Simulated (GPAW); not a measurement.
## A Na chain with an S atom bridging one bond: relaxation, then transmission at several levels

Aim: the conductance of a Na chain with an S atom bridging one bond after relaxation, and whether geometry, basis or functional moves it most.

Main program and level: GPAW 26.7.0; GPAW LCAO, PAW setups; relaxation of the junction within the symmetry of its start, lead ends held, in the first sound run; inputs show where later runs differ.

### 1. The structure

The cell holds 15 atoms: 14 Na and 1 S. Cell: a = 9.000 Å, b = 9.000 Å, c = 46.400 Å, α = 90.0°, β = 90.0°, γ = 90.0°. Regions: left lead, 7 atoms (7 Na); channel, 1 atom (1 S); right lead, 7 atoms (7 Na). Vacuum lies along a and b. The structure is stacked along c, and the current runs across the ab planes.

### 2. Relaxation

Transmission follows bond lengths closely, so the atoms between the held lead ends are relaxed first, within whatever symmetry the start has.

run.py

```python
import json
from ase import Atoms
from ase.constraints import FixAtoms
from ase.optimize import BFGS
from gpaw import GPAW, FermiDirac

device = Atoms(
    ['Na', 'Na', 'Na', 'Na', 'Na', 'Na', 'Na', 'S', 'Na', 'Na', 'Na', 'Na', 'Na', 'Na', 'Na'],
    positions=[
        [4.50000, 4.50000, 1.65000],
        [4.50000, 4.50000, 4.95000],
        [4.50000, 4.50000, 8.25000],
        [4.50000, 4.50000, 11.55000],
        [4.50000, 4.50000, 14.85000],
        [4.50000, 4.50000, 18.15000],
        [4.50000, 4.50000, 21.45000],
        [6.28746, 4.50000, 23.20000],
        [4.50000, 4.50000, 24.95000],
        [4.50000, 4.50000, 28.25000],
        [4.50000, 4.50000, 31.55000],
        [4.50000, 4.50000, 34.85000],
        [4.50000, 4.50000, 38.15000],
        [4.50000, 4.50000, 41.45000],
        [4.50000, 4.50000, 44.75000]],
    cell=[[9.0, 0.0, 0.0], [0.0, 9.0, 0.0], [0.0, 0.0, 46.4]],
    pbc=True)

device.set_constraint(FixAtoms([0, 1, 2, 3, 4, 5, 9, 10, 11, 12, 13, 14]))
device.calc = GPAW(mode='lcao', basis='dzp', xc='PBE', h=0.18,
                   kpts={'size': (1, 1, 2), 'gamma': True},
                   symmetry={'tolerance': 1e-3, 'extra_ids': [1, 1, 1, 1, 1, 1, 0, 0, 0, 1, 1, 1, 1, 1, 1]},
                   occupations=FermiDirac(0.1), maxiter=250,
                   mixer=dict(beta=0.1, nmaxold=8, weight=100.0),
                   convergence=dict(density=0.0001), txt='relax.txt')
path = []
opt = BFGS(device, maxstep=0.15)
opt.attach(lambda: path.append((device.get_potential_energy(), device.positions.tolist(), device.get_forces().tolist())))
relaxed = bool(opt.run(fmax=0.05, steps=50))
json.dump(dict(relaxed=relaxed, path=path, positions=device.positions.tolist(), moments=device.get_magnetic_moments().tolist(),
               forces=device.get_forces(apply_constraint=False).tolist()), open('result.json', 'w'))
```

Started as:

```bash
> OMP_NUM_THREADS=1 OPENBLAS_NUM_THREADS=1 python run.py
```

Output:

```text
Step          Energy          fmax
BFGS:    0      -14.189728        0.160502
BFGS:    1      -14.190287        0.155577
BFGS:    2      -14.190742        0.265944
BFGS:    3      -14.195437        0.139019
BFGS:    4      -14.196106        0.130048
BFGS:    5      -14.200527        0.034850
```

Run time: 7.6 min. Hardware: 1 thread of Arm Neoverse V2, shared host; peak memory 2.2 GiB.

Relaxation path:

```csv
step,energy less that of the first step (eV),largest force (eV/Å)
1,0.0000,0.1605
2,-0.0006,0.1556
3,-0.0026,0.2659
4,-0.0065,0.1390
5,-0.0071,0.1300
6,-0.0099,0.0348
```

The atoms that moved most (Å):

```csv
atom,dx,dy,dz,length
S8,-0.059,0.000,0.000,0.059
Na9,0.017,0.000,0.056,0.059
Na7,0.017,0.000,-0.056,0.059
```

The relaxation lowered the energy of the cell by 0.00993 eV (energies extrapolated to zero smearing; the optimiser's log prints free energies). The largest force left on a free atom is 0.035 eV/Å.

### 3. Double-zeta polarised basis

The script solves lead and junction separately, takes H and S in the orbital basis, and joins semi-infinite leads through their self-energies; the dzp basis is the working standard.

This step: GPAW LCAO, PAW setups; Landauer transmission from Green's functions with principal layers (ASE), zero bias (GPAW 26.7.0).

run.py

```python
import json
import numpy as np
from ase import Atoms
from ase.transport.calculators import TransportCalculator
from gpaw import GPAW, FermiDirac
from gpaw.lcao.tools import get_lcao_hamiltonian
from scipy.linalg import eigh

# The junction with lead layers at both ends, along the third cell vector
device = Atoms(
    ['Na', 'Na', 'Na', 'Na', 'Na', 'Na', 'Na', 'S', 'Na', 'Na', 'Na', 'Na', 'Na', 'Na', 'Na'],
    positions=[
        [4.50000, 4.50000, 1.65000],
        [4.50000, 4.50000, 4.95000],
        [4.50000, 4.50000, 8.25000],
        [4.50000, 4.50000, 11.55000],
        [4.50000, 4.50000, 14.85000],
        [4.50000, 4.50000, 18.15000],
        [4.51662, 4.50000, 21.39381],
        [6.22873, 4.50000, 23.20000],
        [4.51662, 4.50000, 25.00619],
        [4.50000, 4.50000, 28.25000],
        [4.50000, 4.50000, 31.55000],
        [4.50000, 4.50000, 34.85000],
        [4.50000, 4.50000, 38.15000],
        [4.50000, 4.50000, 41.45000],
        [4.50000, 4.50000, 44.75000]],
    cell=[[9.0, 0.0, 0.0], [0.0, 9.0, 0.0], [0.0, 0.0, 46.4]],
    pbc=True)

# One principal layer of the lead: the first 4 atoms of the device
lead = Atoms(
    ['Na', 'Na', 'Na', 'Na'],
    positions=[
        [4.50000, 4.50000, 1.65000],
        [4.50000, 4.50000, 4.95000],
        [4.50000, 4.50000, 8.25000],
        [4.50000, 4.50000, 11.55000]],
    cell=[[9.0, 0.0, 0.0], [0.0, 9.0, 0.0], [0.0, 0.0, 13.2]],
    pbc=True)

settings = dict(mode='lcao', basis='dzp', xc='PBE', h=0.2,
                occupations=FermiDirac(0.1), maxiter=250,
                mixer=dict(beta=0.1, nmaxold=8, weight=100.0),
                convergence=dict(density=0.0001))
energies = np.arange(-2, 2 + 1e-9, 0.025)
eta = 0.0001
n1, n2 = 1, 1
# k and -k transmit alike, so half of the mesh across the current serves
mesh = [(i, j) for i in range(n1) for j in range(n2) if (i, j) <= (-i % n1, -j % n2)]
weights = np.array([1 if (i, j) == (-i % n1, -j % n2) else 2 for i, j in mesh]) / (n1 * n2)


def ground_state(atoms, size, txt):
    atoms.calc = GPAW(kpts={'size': size, 'gamma': True}, symmetry={'tolerance': 1e-3}, txt=txt, **settings)
    atoms.get_potential_energy()
    return atoms.calc.get_fermi_level()


def blocks(atoms, fermi, points, nz, cells):
    """H - E_F S and S between cell 0 and the cells above it, at each point across the current."""
    kz = np.arange(nz) / nz
    calc = atoms.calc.fixed_density(kpts=[(*k, z) for k in points for z in kz], symmetry='off', txt=None)
    H, S = get_lcao_hamiltonian(calc)
    H = (H - fermi * S).reshape(len(H), len(points), nz, *S.shape[1:])
    S = S.reshape(H.shape[1:])
    phases = [np.exp(-2j * np.pi * kz * R) / nz for R in cells]
    return [(np.einsum('skzij,z->ksij', H, p), np.einsum('kzij,z->kij', S, p)) for p in phases]


def pair(a, b):
    return np.block([[a, b], [b.T.conj(), a]])


def count_channels(h, s, cells, nk=240):
    """Half the number of times that the lead's bands cross each energy, unfolded to its shortest repeat."""
    b = len(h) // cells
    bands = []
    for k in (np.arange(nk + 1) + 0.5) / nk:
        hk, sk = h[:b, :b].copy(), s[:b, :b].copy()
        for R in range(1, cells):
            phase, block = np.exp(2j * np.pi * k * R), slice(R * b, (R + 1) * b)
            hk += h[:b, block] * phase + (h[:b, block] * phase).T.conj()
            sk += s[:b, block] * phase + (s[:b, block] * phase).T.conj()
        w, u = eigh(sk)
        x = u[:, w > 1e-5] / w[w > 1e-5]**0.5  # drop near-dependent combinations
        bands.append(np.r_[eigh(x.T.conj() @ hk @ x, eigvals_only=True), [1e9] * (w <= 1e-5).sum()])
    below = np.array(bands)[:, :, None] < energies
    return (below[1:] != below[:-1]).sum((0, 1)) / 2


fermi_lead = ground_state(lead, (1, 1, 9), 'lead.txt')
fermi_device = ground_state(device, (1, 1, 2), 'device.txt')
T, channels, eigen, tail, misfit, shifts = [], [], [], 0.0, 0.0, []
for first in range(0, len(mesh), 493):
    points = [(i / n1, j / n2) for i, j in mesh[first:first + 493]]
    (H0k, S0k), (H1k, S1k), (H2k, _) = blocks(lead, fermi_lead, points, 5, range(3))
    [(Hk, Sk)] = blocks(device, fermi_device, points, 2, [0])
    tail = max(tail, abs(H2k).max())
    for H0, S0, H1, S1, H, S in zip(H0k, S0k, H1k, S1k, Hk, Sk):
        n = len(S0)
        # Shift the lead onto the potential of the device's first layer
        shift = ((H[:, 0, 0] - H0[:, 0, 0]) / S0[0, 0]).real.mean()
        shifts.append(shift)
        misfit = max(misfit, abs(H[:, :n, :n] - H0 - shift * S0).max())
        Tk, Ck, Ek = [], [], []
        for s in range(len(H)):
            t = s % len(H0)  # a lead without moments serves both spins
            h1, s1 = pair(H0[t] + shift * S0, H1[t] + shift * S1), pair(S0, S1)
            leads = dict(h1=h1, s1=s1, energies=energies, eta=eta, eta1=eta, eta2=eta)
            calc = TransportCalculator(h=H[s], s=S, eigenchannels=3, **leads)
            Tk.append(calc.get_transmission())
            Ek.append(np.sort(calc.eigenchannels_ne, axis=0)[::-1])
            Ck.append(count_channels(h1, s1, 8))
        T.append(Tk)
        channels.append(Ck)
        eigen.append(Ek)
T, channels = np.array(T), np.array(channels)
mean, open_channels = np.einsum('kse,k->se', T, weights), np.einsum('kse,k->se', channels, weights)

print(f'basis functions: device {len(S)}, principal layer {n}')
print(f'Fermi level: lead {fermi_lead:.4f} eV, device {fermi_device:.4f} eV; lead shifted by {np.mean(shifts):.4f} eV')
print(f'largest coupling past the next layer {tail:.2e} eV, largest misfit of the first layer {misfit:.3f} eV')
print('  E-E_F (eV)   ' + 'T (one spin)  channels')
for e, t, c in zip(energies, mean.T, open_channels.T):
    print(f'{e:10.3f}  ', *[f'{x:11.4e}' for x in t], *[f'{x:9.4f}' for x in c])

kT = 8.617333e-5 * 300
fine = np.linspace(energies[0], energies[-1], 4001)
both = np.exp(np.interp(fine, energies, np.log(np.maximum(mean.sum(0) * 2 / len(mean), 1e-30))))
fermi = lambda mu: 1 / (1 + np.exp(np.clip((fine - mu) / kT, -200, 200)))
slope = fermi(0) * (1 - fermi(0)) / kT
G = np.trapezoid(both * slope, fine) / 2
seebeck = -np.trapezoid(both * slope * fine, fine) / (2 * G * 300) * 1e6
print(f'conductance at 300 K: {G:.5g} G0 a cell; thermopower {seebeck:.4g} uV/K')
bias = [0.1, 0.2, 0.5, 1.0, 1.5, 2.0]
current = [38.74 * np.trapezoid(both * (fermi(V / 2) - fermi(-V / 2)), fine) for V in bias]
for V, I in zip(bias, current):
    print(f'current from the zero-bias T(E) at {V} V: {I:.5g} uA')
zero = abs(energies).argmin()
json.dump(dict(energies=energies.tolist(), T=mean.tolist(), channels=open_channels.tolist(), G=G, seebeck=seebeck,
               bias=bias, current=current, tail=tail, misfit=misfit, shift=np.mean(shifts), n_device=len(S), n_lead=n,
               fermi=[fermi_lead, fermi_device], energy=device.get_potential_energy(),
               moments=device.get_magnetic_moments().tolist(), mesh=mesh, weights=weights.tolist(),
               T_k=T[:, :, zero].tolist(), eigen=np.array(eigen[0]).tolist()), open('result.json', 'w'))
```

Output:

```text
basis functions: device 251, principal layer 68
Fermi level: lead -2.4844 eV, device -2.5802 eV; lead shifted by 0.0006 eV
largest coupling past the next layer 4.16e-12 eV, largest misfit of the first layer 0.021 eV
  E-E_F (eV)   T (one spin)  channels
    -2.000    4.7209e-10    0.0000
    -1.975    4.7113e-10    0.0000
    -1.950    4.7015e-10    0.0000
    -1.925    4.6914e-10    0.0000
    -1.900    4.6811e-10    0.0000
    -1.875    4.6704e-10    0.0000
    -1.850    4.6594e-10    0.0000
    -1.825    4.6481e-10    0.0000
    -1.800    4.6364e-10    0.0000
    -1.775    4.6243e-10    0.0000
    -1.750    4.6117e-10    0.0000
    -1.725    4.5987e-10    0.0000
    -1.700    4.5851e-10    0.0000
    -1.675    4.5710e-10    0.0000
    -1.650    4.5563e-10    0.0000
    -1.625    4.5409e-10    0.0000
[...]
1.825    3.0121e-01    3.0000
     1.850    2.9741e-01    3.0000
     1.875    2.9233e-01    3.0000
     1.900    2.8578e-01    3.0000
     1.925    2.7758e-01    3.0000
     1.950    2.6749e-01    3.0000
     1.975    2.5520e-01    3.0000
     2.000    2.4034e-01    3.0000
conductance at 300 K: 0.089118 G0 a cell; thermopower -0.9538 uV/K
current from the zero-bias T(E) at 0.1 V: 0.68819 uA
current from the zero-bias T(E) at 0.2 V: 1.363 uA
current from the zero-bias T(E) at 0.5 V: 3.2082 uA
current from the zero-bias T(E) at 1.0 V: 5.5956 uA
current from the zero-bias T(E) at 1.5 V: 8.0696 uA
current from the zero-bias T(E) at 2.0 V: 12.157 uA
```

Wall time 92 s (1 thread); peak memory 1.6 GiB.

This step gave:

- conductance: 0.08912 G₀
- largest coupling past the next principal layer: 4.16e-12 eV
- largest misfit of the first principal layer: 0.02081 eV
- shift that aligns the lead: 6.04e-4 eV
- basis functions of the junction: 251
- basis functions of a principal layer: 68
- transmission at the Fermi level (one spin): 0.08996
- open channels of the lead at the Fermi level (one spin): 1

One spin. Table of transmission, zone mean by energy, zero at the Fermi level:

```csv
energy (eV),"transmission, zone mean"
-2.000,4.7e-10
-1.900,4.7e-10
-1.800,4.6e-10
-1.700,4.6e-10
-1.600,4.5e-10
-1.500,4.5e-10
-1.400,4.4e-10
-1.300,4.2e-10
-1.200,4.0e-10
-1.100,3.5e-10
-1.000,2.5e-10
-0.900,1.7e-9
-0.800,0.697
-0.700,0.0141
-0.600,0.00185
-0.500,0.0167
-0.400,0.0344
-0.300,0.0527
-0.200,0.0711
-0.100,0.0851
0.000,0.0900
0.100,0.0876
0.200,0.0835
0.300,0.0818
0.400,0.0836
0.500,0.0890
0.600,0.0974
0.700,0.108
0.800,0.121
0.900,0.135
1.000,0.152
1.100,0.172
1.200,0.195
1.300,0.220
1.400,0.247
1.500,0.272
1.600,0.294
1.700,0.308
1.750,0.309
1.800,0.304
1.900,0.286
2.000,0.240
```

Crossings of the lead's bands, unfolded to its shortest repeat. Open channels, zone mean against energy, zero at the Fermi level:

```csv
energy (eV),"open channels, zone mean"
-1.000,0
-0.800,1
-0.600,1
-0.400,1
-0.200,1
0.000,1
0.200,1
0.400,1
0.600,1
0.800,1
1.000,1
1.200,1
1.400,1
1.600,1
1.800,3
2.000,3
```

Not self-consistent under bias; the bias window is split evenly. Table of current through one cell, from the zero-bias transmission by bias:

```csv
bias (V),"current through one cell, from the zero-bias transmission (μA)"
0.100,0.688
0.200,1.36
0.500,3.21
1.000,5.60
1.500,8.07
2.000,12.2
```

The transmission of the three most open eigenchannels by energy, zero at the Fermi level:

```csv
energy (eV),channel 1,channel 2,channel 3
-0.900,1.6e-9,4.3e-11,4.3e-11
-0.800,0.697,1.5e-8,2.4e-10
-0.700,0.0141,2.3e-10,0
-0.600,0.00185,8.1e-10,1.8e-10
-0.500,0.0167,3.7e-10,1.5e-10
-0.400,0.0344,3.3e-10,1.4e-10
-0.300,0.0527,3.2e-10,1.3e-10
-0.200,0.0711,3.1e-10,1.2e-10
-0.100,0.0851,3.0e-10,1.2e-10
0.000,0.0900,3.0e-10,1.1e-10
0.100,0.0876,3.0e-10,1.1e-10
0.200,0.0835,2.9e-10,1.0e-10
0.300,0.0818,2.9e-10,1.0e-10
0.400,0.0836,2.9e-10,9.6e-11
0.500,0.0890,2.8e-10,9.1e-11
0.600,0.0974,2.8e-10,8.6e-11
0.700,0.108,2.8e-10,8.1e-11
0.800,0.121,2.7e-10,7.6e-11
0.900,0.135,2.7e-10,7.0e-11
1.000,0.152,2.7e-10,6.5e-11
1.100,0.172,2.6e-10,5.9e-11
1.200,0.195,2.6e-10,5.4e-11
1.300,0.220,2.6e-10,4.8e-11
1.400,0.247,2.5e-10,4.2e-11
1.500,0.272,2.5e-10,3.7e-11
1.600,0.294,2.4e-10,3.1e-11
1.700,0.308,2.4e-10,2.6e-11
1.800,0.304,1.5e-4,9.9e-6
1.900,0.284,0.00144,8.5e-5
2.000,0.235,0.00468,2.3e-4
```

Couplings past the next layer reach 4.2e-12 eV, small enough to drop; the matrix elements of the cell's first layer differ from the bulk lead's by up to 0.021 eV. That layer keeps its own values in the calculation, and only beyond it is the lead taken as perfect. The Fermi levels of lead and junction count from different zeros of potential, one for each periodic cell; with both set to zero, the small remaining shift is what aligns them. By hand: G = 0.08912 × 77.48 μS = 6.90 μS, a resistance of 145 kΩ; at 0.1 V a linear junction would pass 0.690 μA, and the integral over the bias window gives 0.688 μA.

### 4. Single-zeta polarised basis

One radial function a shell plus polarisation makes the matrices smaller; the question is what that costs.

Changes to run.py since step 3:

```diff
@@ -41,3 +41,3 @@
 
-settings = dict(mode='lcao', basis='dzp', xc='PBE', h=0.2,
+settings = dict(mode='lcao', basis='szp(dzp)', xc='PBE', h=0.2,
                 occupations=FermiDirac(0.1), maxiter=250,
```

Output:

```text
basis functions: device 149, principal layer 40
Fermi level: lead -2.5061 eV, device -2.5908 eV; lead shifted by 0.0001 eV
largest coupling past the next layer 4.06e-12 eV, largest misfit of the first layer 0.018 eV
  E-E_F (eV)   T (one spin)  channels
    -2.000    1.8005e-09    0.0000
    -1.975    1.7975e-09    0.0000
    -1.950    1.7944e-09    0.0000
    -1.925    1.7914e-09    0.0000
    -1.900    1.7883e-09    0.0000
    -1.875    1.7853e-09    0.0000
    -1.850    1.7822e-09    0.0000
    -1.825    1.7791e-09    0.0000
    -1.800    1.7760e-09    0.0000
    -1.775    1.7729e-09    0.0000
    -1.750    1.7698e-09    0.0000
    -1.725    1.7667e-09    0.0000
    -1.700    1.7637e-09    0.0000
    -1.675    1.7606e-09    0.0000
    -1.650    1.7576e-09    0.0000
    -1.625    1.7546e-09    0.0000
[...]
1.825    2.6765e-01    3.0000
     1.850    2.6477e-01    3.0000
     1.875    2.6120e-01    3.0000
     1.900    2.5679e-01    3.0000
     1.925    2.5140e-01    3.0000
     1.950    2.4488e-01    3.0000
     1.975    2.3701e-01    3.0000
     2.000    2.2756e-01    3.0000
conductance at 300 K: 0.075878 G0 a cell; thermopower -0.5579 uV/K
current from the zero-bias T(E) at 0.1 V: 0.58603 uA
current from the zero-bias T(E) at 0.2 V: 1.1611 uA
current from the zero-bias T(E) at 0.5 V: 2.7396 uA
current from the zero-bias T(E) at 1.0 V: 4.8238 uA
current from the zero-bias T(E) at 1.5 V: 7.2662 uA
current from the zero-bias T(E) at 2.0 V: 11.919 uA
```

Elapsed: 82 s, on 1 thread; peak memory 1.6 GiB.

This step gave:

```
conductance                                    : 0.07588 G₀
largest coupling past the next principal layer : 4.06e-12 eV
largest misfit of the first principal layer    : 0.01840 eV
shift that aligns the lead                     : 1.37e-4 eV
basis functions of the junction                : 149
basis functions of a principal layer           : 40
transmission at the Fermi level (one spin)     : 0.07656
```

One spin. The transmission, zone mean by energy, zero at the Fermi level:

```csv
energy (eV),"transmission, zone mean"
-2.000,1.8e-9
-1.900,1.8e-9
-1.800,1.8e-9
-1.700,1.8e-9
-1.600,1.8e-9
-1.500,1.7e-9
-1.400,1.7e-9
-1.300,1.7e-9
-1.200,1.7e-9
-1.100,1.7e-9
-1.000,1.8e-9
-0.900,1.9e-9
-0.800,0.980
-0.700,0.0126
-0.600,0.00202
-0.500,0.0150
-0.400,0.0301
-0.300,0.0457
-0.200,0.0613
-0.100,0.0729
0.000,0.0766
0.100,0.0743
0.200,0.0711
0.300,0.0704
0.400,0.0733
0.500,0.0796
0.600,0.0887
0.700,0.100
0.800,0.113
0.900,0.128
1.000,0.144
1.100,0.163
1.200,0.185
1.300,0.207
1.400,0.229
1.500,0.250
1.600,0.266
1.700,0.275
1.725,0.276
1.800,0.270
1.900,0.257
2.000,0.228
```

Crossings of the lead's bands, unfolded to its shortest repeat. Open channels, zone mean against energy, zero at the Fermi level:

```csv
energy (eV),"open channels, zone mean"
-0.900,0
-0.800,1
-0.700,1
-0.600,1
-0.500,1
-0.400,1
-0.300,1
-0.200,1
-0.100,1
0.000,1
0.100,1
0.200,1
0.300,1
0.400,1
0.500,1
0.600,1
0.700,1
0.800,1
0.900,1
1.000,1
1.100,1
1.200,1
1.300,1
1.400,1
1.500,1
1.600,1
1.700,1
1.800,3
1.900,3
2.000,3
```

Not self-consistent under bias; the bias window is split evenly. Current through one cell, from the zero-bias transmission against bias:

```csv
bias (V),"current through one cell, from the zero-bias transmission (μA)"
0.100,0.586
0.200,1.16
0.500,2.74
1.000,4.82
1.500,7.27
2.000,11.9
```

Table of transmission of the three most open eigenchannels by energy, zero at the Fermi level:

```csv
energy (eV),channel 1,channel 2,channel 3
-1.000,1.8e-9,0,0
-0.800,0.980,3.6e-10,0
-0.600,0.00202,3.7e-9,0
-0.400,0.0301,1.7e-9,0
-0.200,0.0613,1.5e-9,0
0.000,0.0766,1.4e-9,0
0.200,0.0711,1.4e-9,0
0.400,0.0733,1.3e-9,0
0.600,0.0887,1.2e-9,0
0.800,0.113,1.2e-9,0
1.000,0.144,1.1e-9,0
1.200,0.185,1.0e-9,0
1.400,0.229,9.2e-10,0
1.600,0.266,8.3e-10,0
1.800,0.270,2.2e-4,2.1e-5
2.000,0.219,0.00779,5.8e-4
```

The conductance, 0.0759 G₀, lies 15 % below that of the dzp run.

(Part 1 of 2 ends here.)

[Logs are printed without paths, hosts, clocks, repeated set-up lines and the standing remarks that a program may print on its own settings, such as how far it seeks lower states.]

[Hosts, paths, dates, database ids (printed as entryN), source tags and the programs' standing remarks are cut or masked in the printed files.]
